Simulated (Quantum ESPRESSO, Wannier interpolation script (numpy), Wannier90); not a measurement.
# Berry curvature and Hall response of 1T MnSTe monolayer, part 2 of 3

How large a transverse current does the Berry curvature of 1T MnSTe monolayer drive, and how does it follow the filling?

Quantum ESPRESSO and Wannier90; PBE, plane waves, spinors with spin–orbit coupling; Wannier interpolation.

So far. Step 3 (Relaxation): Over 4 geometries the lattice constant goes from 3.557 to 3.554 Å and the thickness between the outer atoms from 2.90 to 2.89 Å; the total force ends at 0.012 eV/Å. Step 4 (SCF on spinors): The run ends ferromagnetic, in the typed pattern.

## Step 8: Wannier90

Level of this step: PBE plane-wave DFT on spinors with spin-orbit coupling, PseudoDojo norm-conserving fully relativistic potentials; Wannier functions (Wannier90).

The subspace is chosen for smoothness across the zone with the frozen states kept; with no localisation steps the functions are the projections of the trial orbitals on that subspace.

w.win reads:

```
num_wann = 28
num_bands = 94
exclude_bands = 1-18
dis_win_max = 20.31
dis_froz_max = 3.71
dis_num_iter = 100
dis_conv_tol = 1e-7
dis_mix_ratio = 0.8
num_iter = 0
conv_tol = 1e-6
conv_window = 4
num_print_cycles = 50
guiding_centres = true
spinors = true
spn_formatted = true
write_u_matrices = true
begin projections
f=-0.000000,-0.000000,0.512535:s;d
f=0.333333,0.666667,0.584344:s;p
f=0.666667,0.333333,0.403121:s;p
end projections
begin unit_cell_cart
ang
 3.55436217 0.00000000 0.00000000
 -1.77718109 3.07816794 0.00000000
 0.00000000 0.00000000 15.97000000
end unit_cell_cart
begin atoms_frac
Mn -0.00000000 -0.00000000 0.51253456
S 0.33333333 0.66666667 0.58434395
Te 0.66666667 0.33333333 0.40312149
end atoms_frac
mp_grid = 5 5 1
begin kpoints
 0.0000000000 0.0000000000 0.0000000000
 0.0000000000 0.2000000000 0.0000000000
 0.0000000000 0.4000000000 0.0000000000
 ... (the rest of the uniform mesh)
end kpoints
```

The run is started by

```console
$ OMP_NUM_THREADS=1 mpirun -n 4 wannier90.x w > wannier90.out
```

Output:

```text
[excerpt: banners, tables of k-points and intermediate centres left out]
                                    SYSTEM
                                    ------
                              Lattice Vectors (Ang)
                    a_1     3.554362   0.000000   0.000000
                    a_2    -1.777181   3.078168   0.000000
                    a_3     0.000000   0.000000  15.970000
                   Unit Cell Volume:     174.72655  (Ang^3)
                        Reciprocal-Space Vectors (Ang^-1)
                    b_1     1.767739   1.020605  -0.000000
                    b_2     0.000000   2.041209   0.000000
                    b_3     0.000000  -0.000000   0.393437
 *----------------------------------------------------------------------------*
 |   Site       Fractional Coordinate          Cartesian Coordinate (Ang)     |
 +----------------------------------------------------------------------------+
 | mn   1   0.00000   0.00000   0.51253   |    0.00000   0.00000   8.18518    |
 | s    1   0.33333   0.66667   0.58434   |   -0.00000   2.05211   9.33197    |
 | te   1   0.66667   0.33333   0.40312   |    1.77718   1.02606   6.43785    |
 *----------------------------------------------------------------------------*
                                ------------
[... cut ...]
  WF centre and spread   10  (  0.000000, -0.022817,  8.190135 )     0.89253447
  WF centre and spread   11  (  0.000000,  0.013770,  8.187499 )     0.64083193
  WF centre and spread   12  (  0.000000,  0.022823,  8.190135 )     0.89253514
  WF centre and spread   13  ( -0.000017,  2.052122,  9.294569 )     1.23507367
  WF centre and spread   14  ( -0.000017,  2.052122,  9.293040 )     1.25921776
  WF centre and spread   15  ( -0.000000,  2.052112,  9.270261 )     1.77936171
  WF centre and spread   16  ( -0.000000,  2.052112,  9.290143 )     1.76831863
  WF centre and spread   17  (  0.000018,  2.129871,  9.209096 )     1.92636773
  WF centre and spread   18  (  0.000018,  2.117732,  9.226988 )     1.88734838
  WF centre and spread   19  ( -0.000000,  1.971113,  9.209096 )     1.92653399
  WF centre and spread   20  ( -0.000000,  1.983865,  9.226988 )     1.88745938
  WF centre and spread   21  (  1.777197,  1.026047,  6.449957 )     1.39501899
  WF centre and spread   22  (  1.777197,  1.026047,  6.449743 )     1.38840842
  WF centre and spread   23  (  1.777180,  1.026057,  6.461442 )     2.37571279
  WF centre and spread   24  (  1.777181,  1.026056,  6.428907 )     2.33620720
  WF centre and spread   25  (  1.777164,  1.099431,  6.411876 )     2.14689191
  WF centre and spread   26  (  1.777165,  1.103325,  6.384338 )     2.12328883
  WF centre and spread   27  (  1.777181,  0.949393,  6.411886 )     2.14716752
  WF centre and spread   28  (  1.777181,  0.945460,  6.384348 )     2.12351895
  Sum of centres and spreads ( 14.217423, 24.612974,221.587565 )    41.42879458
         Spreads (Ang^2)       Omega I      =    28.273103936
        ================       Omega D      =     0.057005133
                               Omega OD     =    13.098685525
    Final Spread (Ang^2)       Omega Total  =    41.428794594
 Writing checkpoint file w.chk... done
 *---------------------------------------------------------------------------*
 |                               PLOTTING                                    |
 *---------------------------------------------------------------------------*
 *===========================================================================*
 *===========================================================================*
 All done: wannier90 exiting
```

Wannier90's subspace iteration was stopped at its cap, which is common practice; the check of the interpolation is the first test of the model.

This step gave:

* gauge-invariant spread: 28.27 Å²
* diagonal spread: 0.05701 Å²
* off-diagonal spread: 13.10 Å²
* total spread: 41.43 Å²

## Step 9: Check of the interpolation

Before any sum the model is held against the path.

w.win reads:

```
(the same file with)
geninterp = true
```

The run is started by

```console
$ OMP_NUM_THREADS=1 postw90.x w > geninterp.out
```

Output:

```text
[excerpt: banners, tables of k-points and intermediate centres left out]
                                    SYSTEM
                                    ------
                              Lattice Vectors (Ang)
                    a_1     3.554362   0.000000   0.000000
                    a_2    -1.777181   3.078168   0.000000
                    a_3     0.000000   0.000000  15.970000
                   Unit Cell Volume:     174.72655  (Ang^3)
                        Reciprocal-Space Vectors (Ang^-1)
                    b_1     1.767739   1.020605  -0.000000
                    b_2     0.000000   2.041209   0.000000
                    b_3     0.000000  -0.000000   0.393437
 *----------------------------------------------------------------------------*
 |   Site       Fractional Coordinate          Cartesian Coordinate (Ang)     |
 +----------------------------------------------------------------------------+
 | mn   1   0.00000   0.00000   0.51253   |    0.00000   0.00000   8.18518    |
 | s    1   0.33333   0.66667   0.58434   |   -0.00000   2.05211   9.33197    |
 | te   1   0.66667   0.33333   0.40312   |    1.77718   1.02606   6.43785    |
 *----------------------------------------------------------------------------*
 *-------------------------------- POSTW90 -----------------------------------*
 |  Number of Wannier Functions               :                28             |
 |  Number of electrons per state             :                 1             |
 |  Scissor shift applied to conduction bands :             0.000             |
 |  Number of valence bands                   :       not defined             |
 |  Fermi energy (eV)                         :             0.000             |
 |  Output verbosity (1=low, 5=high)          :                 1             |
[... cut ...]
 *----------------------------------------------------------------------------*
 *----------------------------------------------------------------------------*
 *------------------------Generic Band Interpolation--------------------------*
 |  Compute Properties at given k-points      :                 T             |
 |  Calculate band gradients                  :                 F             |
 |  Write data into a single file             :                 T             |
 *----------------------------------------------------------------------------*
 *---------------------------------- K-MESH ----------------------------------*
 +----------------------------------------------------------------------------+
 |                    Distance to Nearest-Neighbour Shells                    |
 |                    ------------------------------------                    |
 |          Shell             Distance (Ang^-1)          Multiplicity         |
 |          -----             -----------------          ------------         |
 +----------------------------------------------------------------------------+
 | The b-vectors are chosen automatically                                     |
 | The following shells are used:                       1,  2                 |
 +----------------------------------------------------------------------------+
 |                        Shell   # Nearest-Neighbours                        |
 |                        -----   --------------------                        |
 |                          1               2                                 |
 |                          2               6                                 |
 +----------------------------------------------------------------------------+
 | Completeness relation is fully satisfied [Eq. (B1), PRB 56, 12847 (1997)]  |
 +----------------------------------------------------------------------------+
 |                  b_k Vectors (Ang^-1) and Weights (Ang^2)                  |
 |                  ----------------------------------------                  |
 |            No.         b_k(x)      b_k(y)      b_k(z)        w_b           |
 |            ---        --------------------------------     --------        |
 +----------------------------------------------------------------------------+
 |                           b_k Directions (Ang^-1)                          |
 |                           -----------------------                          |
 |            No.           x           y           z                         |
 |            ---        --------------------------------                     |
 +----------------------------------------------------------------------------+
 Reading restart information from file w.chk :
 written on   at 01:28:49 ... done
 *---------------------------------------------------------------------------*
 |                      Generic Band Interpolation routines                  |
 *---------------------------------------------------------------------------*
 |                                All done.                                  |
 *---------------------------------------------------------------------------*
 *===========================================================================*
 *===========================================================================*
 All done: postw90 exiting
```

Hardware: 1 MPI rank.

Wannier model against the run's bands. Electronic bands along the path, in eV, zero at the Fermi level; # counts the bands kept:

| point | #12 | #13 | #14 | #15 | #16 | #17 | #18 | #19 |
| --- | --- | --- | --- | --- | --- | --- | --- | --- |
| Γ | 0.05 | 0.10 | 0.15 | 0.35 | 0.50 | 0.88 | 1.08 | 1.81 |
| halfway | -1.51 | -1.05 | -0.91 | -0.54 | 0.16 | 0.32 | 1.02 | 1.12 |
| M | -2.37 | -1.91 | -1.60 | -1.41 | 0.19 | 0.72 | 0.87 | 1.04 |
| halfway | -2.42 | -2.27 | -2.15 | -1.52 | 0.04 | 0.49 | 0.83 | 0.91 |
| K | -2.46 | -2.26 | -2.08 | -1.82 | -0.37 | 0.70 | 0.76 | 0.91 |
| halfway | -1.76 | -1.63 | -1.40 | -0.58 | 0.32 | 0.48 | 0.78 | 0.95 |
| Γ | 0.05 | 0.10 | 0.15 | 0.35 | 0.50 | 0.88 | 1.08 | 1.81 |

The same for DFT:

| point | #12 | #13 | #14 | #15 | #16 | #17 | #18 | #19 |
| --- | --- | --- | --- | --- | --- | --- | --- | --- |
| Γ | 0.05 | 0.10 | 0.15 | 0.35 | 0.50 | 0.88 | 1.08 | 1.81 |
| M | -2.35 | -1.90 | -1.63 | -1.43 | 0.20 | 0.72 | 0.87 | 1.03 |
| K | -2.48 | -2.26 | -2.10 | -1.81 | -0.42 | 0.71 | 0.75 | 0.89 |
| Γ | 0.05 | 0.10 | 0.15 | 0.35 | 0.50 | 0.88 | 1.08 | 1.81 |

Read from the output:

```
miss along the path near the Fermi energy, r.m.s.  : 0.0132 eV
miss along the path near the Fermi energy, largest : 0.0541 eV
```

## Step 10: Hall conductivity by postw90

postw90 sums the same curvature point by point at zero temperature, here on a coarse mesh as a check of size and sign.

w.win reads:

```
(the same file with)
berry = true
berry_task = ahc
berry_kmesh = 50 50 1
berry_curv_adpt_kmesh = 3
berry_curv_adpt_kmesh_thresh = 200
fermi_energy_min = -0.2917
fermi_energy_max = 1.7083
fermi_energy_step = 0.1
```

The run is started by

```console
$ OMP_NUM_THREADS=1 mpirun -n 4 postw90.x w > ahc.out
```

Output:

```text
[excerpt: banners, tables of k-points and intermediate centres left out]
                                    SYSTEM
                                    ------
                              Lattice Vectors (Ang)
                    a_1     3.554362   0.000000   0.000000
                    a_2    -1.777181   3.078168   0.000000
                    a_3     0.000000   0.000000  15.970000
                   Unit Cell Volume:     174.72655  (Ang^3)
                        Reciprocal-Space Vectors (Ang^-1)
                    b_1     1.767739   1.020605  -0.000000
                    b_2     0.000000   2.041209   0.000000
                    b_3     0.000000  -0.000000   0.393437
 *----------------------------------------------------------------------------*
 |   Site       Fractional Coordinate          Cartesian Coordinate (Ang)     |
 +----------------------------------------------------------------------------+
 | mn   1   0.00000   0.00000   0.51253   |    0.00000   0.00000   8.18518    |
 | s    1   0.33333   0.66667   0.58434   |   -0.00000   2.05211   9.33197    |
 | te   1   0.66667   0.33333   0.40312   |    1.77718   1.02606   6.43785    |
 *----------------------------------------------------------------------------*
 *-------------------------------- POSTW90 -----------------------------------*
 |  Number of Wannier Functions               :                28             |
 |  Number of electrons per state             :                 1             |
 |  Scissor shift applied to conduction bands :             0.000             |
 |  Number of valence bands                   :       not defined             |
 |  Fermi energy     :      21 steps from   -0.292 to    1.708 eV             |
 |  Output verbosity (1=low, 5=high)          :                 1             |
[... cut ...]
 ==========    -0.1419     0.0977   -22.1088
 Fermi energy (ev):    0.7083
  Points triggering refinement:    0( 0.00%)
 AHC (S/cm)       x          y          z
 ==========     0.0904    -0.2590  -121.8810
 Fermi energy (ev):    0.8083
  Points triggering refinement:    1( 0.04%)
 AHC (S/cm)       x          y          z
 ==========     0.0984    -0.0700   -88.3118
 Fermi energy (ev):    0.9083
  Points triggering refinement:    0( 0.00%)
 AHC (S/cm)       x          y          z
 ==========    -0.0770    -0.0732   -68.8229
 Fermi energy (ev):    1.0083
  Points triggering refinement:    6( 0.24%)
 AHC (S/cm)       x          y          z
 ==========    -0.4959     0.3113  -205.2239
 Fermi energy (ev):    1.1083
  Points triggering refinement:    0( 0.00%)
 AHC (S/cm)       x          y          z
 ==========     0.3700     2.5148    -5.8120
 Fermi energy (ev):    1.2083
  Points triggering refinement:    0( 0.00%)
 AHC (S/cm)       x          y          z
 ==========    -0.1193    -0.5618   -23.7755
 Fermi energy (ev):    1.3083
  Points triggering refinement:    0( 0.00%)
 AHC (S/cm)       x          y          z
 ==========    -0.0193    -0.0834   155.4720
 Fermi energy (ev):    1.4083
  Points triggering refinement:    8( 0.32%)
 AHC (S/cm)       x          y          z
 ==========    -0.1405    -0.4940   144.5732
 Fermi energy (ev):    1.5083
  Points triggering refinement:    0( 0.00%)
 AHC (S/cm)       x          y          z
 ==========    -1.1040     0.4845   175.7190
 Fermi energy (ev):    1.6083
  Points triggering refinement:    0( 0.00%)
 AHC (S/cm)       x          y          z
 ==========    -1.0088     0.5419    27.2743
 Fermi energy (ev):    1.7083
  Points triggering refinement:    3( 0.12%)
 AHC (S/cm)       x          y          z
 ==========     1.0960     0.2985   121.7258
 *===========================================================================*
 *===========================================================================*
 All done: postw90 exiting
```

Hardware: 4 MPI ranks.

T = 0 K, mesh [50, 50, 1]. The anomalous Hall conductivity, xy by shift of the Fermi energy, zero at the Fermi energy typed for the model:

| shift of the Fermi energy (eV) | anomalous Hall conductivity, xy (e²/h) |
| --- | --- |
| -1.000 | 0.143 |
| -0.900 | 0.165 |
| -0.800 | 0.243 |
| -0.700 | 0.17 |
| -0.600 | 0.235 |
| -0.500 | -0.036 |
| -0.400 | 0.458 |
| -0.300 | 0.359 |
| -0.200 | 0.21 |
| -0.100 | -0.091 |
| 0.000 | -0.503 |
| 0.100 | -0.364 |
| 0.200 | -0.284 |
| 0.300 | -0.846 |
| 0.400 | -0.024 |
| 0.500 | -0.098 |
| 0.600 | 0.641 |
| 0.700 | 0.596 |
| 0.800 | 0.724 |
| 0.900 | 0.113 |
| 1.000 | 0.502 |

The scan is centred on the Fermi energy typed for the model. At zero temperature and on this coarse mesh it is a rough check: at zero shift it gives -0.503 against -0.068 from the script's dense sum, whose Fermi energy is moved by -115 meV.

(Continued in part 3 of 3.)

[Logs and program files are shortened in this print: banners, set-up blocks, solver, clock and traceback lines can be left out without a mark of their own.]

[Logs are printed without paths, hosts, clocks, repeated set-up lines and the standing remarks that a program may print on its own settings, such as how far it seeks lower states.]

[Hosts, paths, dates, database ids (printed as entryN), source tags and the programs' standing remarks are cut or masked in the printed files.]

[Where a cell is said to come from a database of computed structures, the database is the Materials Project.]

[Lattice constants of own cells that a recipe calls measured were typed without a cited source.]

[This study's Quantum ESPRESSO runs used version 7.5.]
